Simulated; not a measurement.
# Mo2N monolayer: phonon inputs changed, part 2 of 2

Aim: a phonon run on Mo2N monolayer at the usual settings, then tests of other inputs against it.

DFT LDA, scalar-relativistic, plane waves, PAW.

So far, highest frequency on the path or at a solved wavevector (cm⁻¹): step 3 (phonons on a q mesh) 639.

### 5. Test: a typed displacement of 0.08 Å

The change under test: a typed displacement of 0.08 Å. A short step drowns in force noise and a long one picks up anharmonic terms. Against the base run the input also has finite displacements, to which this key belongs, in place of linear response, in a 2×2×1 supercell.

File input.yaml:

```yaml
crystal:
  lattice:
    - [2.757847435, 0.0, 0.0]
    - [-1.3789237175, 2.3883659385, 0.0]
    - [0.0, 0.0, 28.6]
  atoms:
    - { symbol: "N", position: [0.0, 0.0, 0.3496503497] }
    - { symbol: Mo, position: [0.3333333333, 0.6666666667, 0.3975955887] }
    - { symbol: Mo, position: [0.6666666667, 0.3333333333, 0.3017051106] }
  periodic: [true, true, false]
kpoints:
  mp_grid: { grid: [18, 18, 1] }
hamiltonian:
  xc: lda
scf:
  occupations: { method: methfessel_paxton, width: 0.15 }
output:
  eigenvalues: true
phonons:
  method: fd
  supercell: [2, 2, 1]
  temperatures: { t_max: 1000, t_step: 50 }
  qpath:
    path:
      - [0.0, 0.0, 0.0]
      - [0.5, 0.0, 0.0]
      - [0.33333333, 0.33333333, 0.0]
      - [0.0, 0.0, 0.0]
    npoints: 10
  amplitude: 0.08
```

Command:

```
$ dft run input.yaml --threads 8 --pin off --max-ram 14336MiB --backend cpu --events-out ev --progress --plain --runs-dir out
```

Numbers of over 12 decimals in the logs are rounded to 6 here.

The program printed:

```text
Engine: dft, aarch64-unknown-linux-gnu
Pseudopotentials: kind: paw
Pseudopotential: N, paw, valence charge 5, recommended cutoff 420 eV (normal), N.paw
Pseudopotential: Mo, paw, valence charge 14, recommended cutoff 420 eV (normal), Mo.paw
Functional definition: SPW92
  exchange = slater_x
  correlation = pw_c
Crystal: 12 atoms, lattice volume = 753.524 Å³
Basis set: ecut = 420 eV, 14729 PW (Γ)
Bands: 84, of which v1, the nominal top of the filled ones, is band 66 counted from 1 (65 counted from 0)
Symmetry: 48 space group operations
k-points: 12 of 81
Non-local potential: N, projectors of the file, l = 0: 2, l = 1: 2, l = 2: 1
Non-local potential: Mo, projectors of the file, l = 0: 3, l = 1: 2, l = 2: 2, l = 3: 1
PAW form: soft (Blöchl's): semilocal exchange-correlation on the pseudo side does not see the compensation charge
PAW frozen core: N, regenerated for the run's functional, and the local potential with it (the file was generated under x = pbe(κ = 0.804, μ = 0.219515), c = pbe(β = 0.066725))
PAW frozen core: Mo, regenerated for the run's functional, and the local potential with it (the file was generated under x = pbe(κ = 0.804, μ = 0.219515), c = pbe(β = 0.066725))
PAW one-centre angular grid: N, 110 points (default); XC on 64 Gauss nodes
PAW one-centre angular grid: Mo, 590 points (default); XC on 64 Gauss nodes
Initial density: handed on by an earlier stage of this run
Initial wavefunctions: those handed on with the density
Functional: x = slater, c = lda
SCF iter   1: F=—  HF=-40230.257479 eV  |F-HF|=—  |Δ(HF+E_count)|=         —  Δρ=1.54e-7  dr2=1.72e-10  ethr=7.58e-12  ⟨swp⟩=4.0  Hψ=2584  notcnv=0
preconditioner: auto → LDOS  [metal: Δε(μ)=0.052 eV  Ē_g=6.856 eV  σ=0.150 eV  W_gap=0.29  n_scr=108 (ndim 8)  ℏωp=11.2 eV  f_vac=0.742  D(μ)=10.79/eV (n_scr^D=68)  β→1.0]
SCF iter   2: F=-40230.257479 eV  HF=-40230.257479 eV  |F-HF|=0.00e0  |Δ(HF+E_count)|=  5.09e-11  S|Δr|=    0.00e0  Δρ=5.80e-8  dr2=3.10e-11  ethr=1.00e-12  ⟨swp⟩=6.9  Hψ=4289  notcnv=0
SCF 1 converged in 2 iterations: F = -40230.257479 eV  dr2 = 3.10e-11
[...]
phonons: the bands overlap, so this run is a metal and interpolates without the dipole-dipole term. If the crystal is really an insulator or semiconductor, its LO-TO splitting is missing
Symmetry: 2 space group operations
k-points: 25 of 81 (time reversal used)
[...]
SCF 2 converged in 10 iterations: F = -40230.226866 eV  dr2 = 3.79e-11
[...]
Symmetry: 6 space group operations
k-points: 12 of 81 (time reversal used)
[...]
SCF 3 converged in 11 iterations: F = -40230.204328 eV  dr2 = 1.01e-11
[...]
SCF 4 converged in 8 iterations: F = -40230.204329 eV  dr2 = 8.96e-11
[...]
```

Run time: 60 s. Hardware: 8 threads of Arm Neoverse V2, shared host; peak memory 3.1 GiB.

The run was cut off at the time limit after its SCF cycle had converged; no result of it is taken.

The program's message: “Warning: RAYON_”

### 6. Test: coarser exchange-correlation grid

The change under test: coarser exchange-correlation grid. A coarse grid for exchange and correlation breaks translation symmetry slightly, which shows in the acoustic modes. Against the base run the input also has a 2×2×1 q mesh.

Edit input.yaml of step 5 so:

```diff
@@ -19,4 +19,4 @@
 phonons:
-  method: fd
-  supercell: [2, 2, 1]
+  method: dfpt
+  qmesh: [2, 2, 1]
   temperatures: { t_max: 1000, t_step: 50 }
@@ -29,2 +29,3 @@
     npoints: 10
-  amplitude: 0.08
+basis:
+  xc_grid: 1
```

The program printed:

```text
[...]
Crystal: 3 atoms, lattice volume = 188.381 Å³
Basis set: ecut = 420 eV, 3677 PW (Γ)
Bands: 21, of which v1, the nominal top of the filled ones, is band 17 counted from 1 (16 counted from 0)
Symmetry: 12 space group operations
k-points: 37 of 324 (irreducible under 6 space group operations, time reversal used)
[...]
SCF iter   1: F=—  HF=-10057.593410 eV  |F-HF|=—  |Δ(HF+E_count)|=         —  Δρ=8.54e-3  dr2=1.56e-1  ethr=1.77e-3  ⟨swp⟩=12.5  Hψ=6295  notcnv=0
[...]
SCF iter  10: F=-10057.564370 eV  HF=-10057.564370 eV  |F-HF|=4.73e-11  |Δ(HF+E_count)|=  5.82e-11  S|Δr|=    0.00e0  Δρ=5.70e-8  dr2=7.68e-12  ethr=1.00e-12  ⟨swp⟩=15.2  Hψ=7726  notcnv=0
SCF 1 converged in 10 iterations: F = -10057.564370 eV  dr2 = 7.68e-12
[...]
SCF converged after 10 iterations
[...]
Free energy (F): -10057.564370 eV
[...]
Internal energy: -10057.563687 eV  (E = F + TS)
E sigma→0 (E₀):  -10057.564199 eV
Entropy (-TS):   -0.000683 eV (-0.228 meV/atom)
Fermi energy:    -5.365984 eV
[...]
--- Band table (eV; the first three rows and the last of 37) ---
  k-point 0: bands = [... 13 lower, -6.6899, -6.6899, -6.4671, -6.3907, -5.7839, -4.9249, -4.9249, -4.4290]
  k-point 1: bands = [... 13 lower, -6.9818, -6.5822, -6.4102, -6.3947, -5.8468, -5.0400, -5.0208, -4.3020]
  k-point 2: bands = [... 13 lower, -7.4760, -6.6667, -6.3308, -6.2639, -5.7642, -5.1148, -5.1144, -4.1088]
  k-point 36: bands = [... 13 lower, -7.0109, -7.0109, -6.7173, -4.5832, -4.5832, -3.4480, -3.4480, -2.3339]
[...]
ASR residual: 4.620e-3 → 0.000e0 eV/Å²; symmetrization residual: 8.538e-5 eV/Å²
[...]
ASR residual per site (eV/Å²): 3.77e-3 3.25e-3 4.62e-3
  Γ frequencies (cm⁻¹): 0.00 0.00 0.00 133.64 133.64 191.06 289.79 289.79 638.78
--- Phonons (arbitrary-q DFPT): 2 irreducible q on the 2×2×1 mesh ---
[...]
interpolated dispersion: 31 rows × 9 modes
[...]
zero-point energy: 0.149474 eV/cell   skipped modes (ω ≤ 0): 3   left out of the sums: 4.93e-4 of the cell's modes: C_V's classical limit lies that fraction below 3 k_B per atom; for a crystal, a wire or a layer, F and S can be off by more, and a phonons.interpolated_qmesh denser along its periods is the remedy for the sampling
```

Run time: 58 s. Hardware: 8 threads; peak memory 1.2 GiB; 7.3 min of CPU time.

Numbers from this step:

```
sum-rule residual before enforcement                       : 0.004620 eV/Å²
lowest frequency on the path                               : 0 cm⁻¹
mean frequency                                             : 268 cm⁻¹
lowest mode on the q mesh (acoustic modes at Γ apart)      : 66.64 cm⁻¹
edges of the widest gap between branches, on path and mesh : 256.7, 289.8 cm⁻¹
```

Frequencies (cm⁻¹) solved at each irreducible wavevector; negative means imaginary. Frequencies by wavevector, by row:

| q in reciprocal lattice units | star | mode 1 | mode 2 | mode 3 | mode 4 | mode 5 | mode 6 | mode 7 | mode 8 | mode 9 |
| --- | --- | --- | --- | --- | --- | --- | --- | --- | --- | --- |
| 0 0 0 | 1 | 0 | 0 | 0 | 133.6 | 133.6 | 191.1 | 289.8 | 289.8 | 638.8 |
| 0 -0.5 0 | 3 | 66.6 | 146.9 | 173 | 205 | 206.1 | 256.7 | 381.6 | 525.4 | 614.5 |

Patterns of degenerate modes are one choice out of their space. The modes at Γ (shares of kinetic energy by element, %):

| mode | frequency (cm⁻¹) | symmetry | N % | Mo % |
| --- | --- | --- | --- | --- |
| 1 | 0.0 | acoustic | 7 | 93 |
| 2 | 0.0 | acoustic | 7 | 93 |
| 3 | 0.0 | acoustic | 7 | 93 |
| 4 | 133.6 | Eg | 0 | 100 |
| 5 | 133.6 | Eg | 0 | 100 |
| 6 | 191.1 | A1g | 0 | 100 |
| 7 | 289.8 | Eu | 93 | 7 |
| 8 | 289.8 | Eu | 93 | 7 |
| 9 | 638.8 | A2u | 93 | 7 |

With coarser exchange-correlation grid the modes at Γ move by less than 0.1 cm⁻¹.

### 7. Summary of results

```yaml
highest_optical_mode_at_the_zone_centre_no_lo_to_term_base: 639 cm⁻¹
lowest_optical_zone_centre_mode_base: 134 cm⁻¹
highest_optical_mode_at_the_zone_centre_no_lo_to_term_coarser_exchange_correlation_grid: 639 cm⁻¹
lowest_optical_zone_centre_mode_coarser_exchange_correlation_grid: 134 cm⁻¹
```

With a supercell key the run was refused at the start: a supercell asked of linear response. With a typed displacement of 0.08 Å the run was stopped at its time limit after 60 s, which says nothing on the setting. With coarser exchange-correlation grid the modes at Γ move by less than 0.1 cm⁻¹. With no gap, or one that is small against the smearing, the frequencies hang on the k mesh and the smearing, most of all near Kohn anomalies. The phonon runs are without spin polarisation, although the cell has an odd electron count. In a sheet or slab the interpolated bending branch near Γ is rough, since the rotational sum rule isn't imposed. The starting cell was built on a prototype and not taken from a measurement. These are harmonic frequencies at zero temperature: anharmonic shifts, linewidths and thermal expansion are left out.

[Logs are printed without paths, hosts, clocks, repeated set-up lines and the standing remarks that a program may print on its own settings, such as how far it seeks lower states.]

[Hosts, paths, dates, database ids (printed as entryN), source tags and the programs' standing remarks are cut or masked in the printed files.]
